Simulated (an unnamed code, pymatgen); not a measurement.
# Powder indexing, worked

Radiation: Mo Kα (mean) X-rays, λ = 0.71073 Å. One phase. Its formula is InFeF3. Its calculated density is 5.35 g/cm³.

Simulated with pymatgen: kinematic powder X-ray diffraction, neutral independent atoms without anomalous dispersion, Lorentz-polarisation factor of an unpolarised beam without monochromator; no thermal factor. Listed are lines of intensity 2 or more between 0° and 20°.

```tsv
2θ (°)	I
9.858	6.0
9.868	11.9
13.957	100.0
13.972	49.9
13.973	49.9
13.973	99.7
17.115	16.4
17.128	32.7
17.142	16.3
19.789	43.5
19.810	86.8
```

Find the lattice, the cell and the symmetry.

The lines index on monoclinic axes, where 1/d² = h²a*² + k²b*² + l²c*² + 2hl a*c* cos β*. Least squares over the listed lines gives a*² = 0.029289, b*² = 0.029286, c*² = 0.058454 and 2a*c* cos β* = 0.000136 Å⁻².

| 2θ (°) | 1/d² obs | hkl | 1/d² calc |
| --- | --- | --- | --- |
| 9.858 | 0.05846 | 001 | 0.05845 |
| 9.868 | 0.05858 | 110 | 0.05858 |
| 13.957 | 0.11689 | 1 1 -1 | 0.11689 |
| 13.972 | 0.11714 | 020 | 0.11714 |
| 13.973 | 0.11716 | 200 | 0.11716 |
| 13.973 | 0.11716 | 111 | 0.11717 |
| 17.115 | 0.17533 | 2 0 -1 | 0.17534 |
| 17.128 | 0.17560 | 021 | 0.17560 |
| 17.142 | 0.17588 | 201 | 0.17588 |
| 19.789 | 0.23381 | 002 | 0.23381 |
| 19.810 | 0.23431 | 220 | 0.23430 |

Cell: a = 5.8431 Å, b = 5.8435 Å, c = 4.1361 Å, β = 90.09°; volume 141.2 Å³. Other choices of a and c in the same plane describe the same lattice.

All indices obey h+k=2n, so the lattice is C-centred (C). The space group sets no further condition on zones or rows. Absences alone leave C2, Cm and C2/m; intensities must choose among them.

Z = ρV/(1.6605 M) = 5.35 × 141.2/(1.6605 × 227.66) = 2.00, so Z = 2.

The pattern was computed from this structure, InFeF3, Cm (no. 8):

```
site  atom       x       y       z
  2a    In  0.0026       0  0.9857
  2a    Fe  0.5024       0  0.4856
  4b     F  0.2524  0.7500  0.4856
  2a     F  0.5023       0  0.9856
```

A made-up structure: cell and coordinates come from a PBEsol relaxation of a made-up starting structure.

What the underlying runs cost (InFeF3), all on 4 threads of Arm Neoverse V2, shared host:

| program | run | level | atoms | k-mesh | cutoff | wall time |
| --- | --- | --- | --- | --- | --- | --- |
| pymatgen | X-ray powder pattern | – | – | – | – | 1.4 s |
| unnamed code | cell relaxation | PBEsol, spin-polarised | 5 | 7×7×7 | 420 eV | 2.5 min |

[Logs are printed without paths, hosts, clocks, repeated set-up lines and the standing remarks that a program may print on its own settings, such as how far it seeks lower states.]

[A formula made up here can match a known compound.]
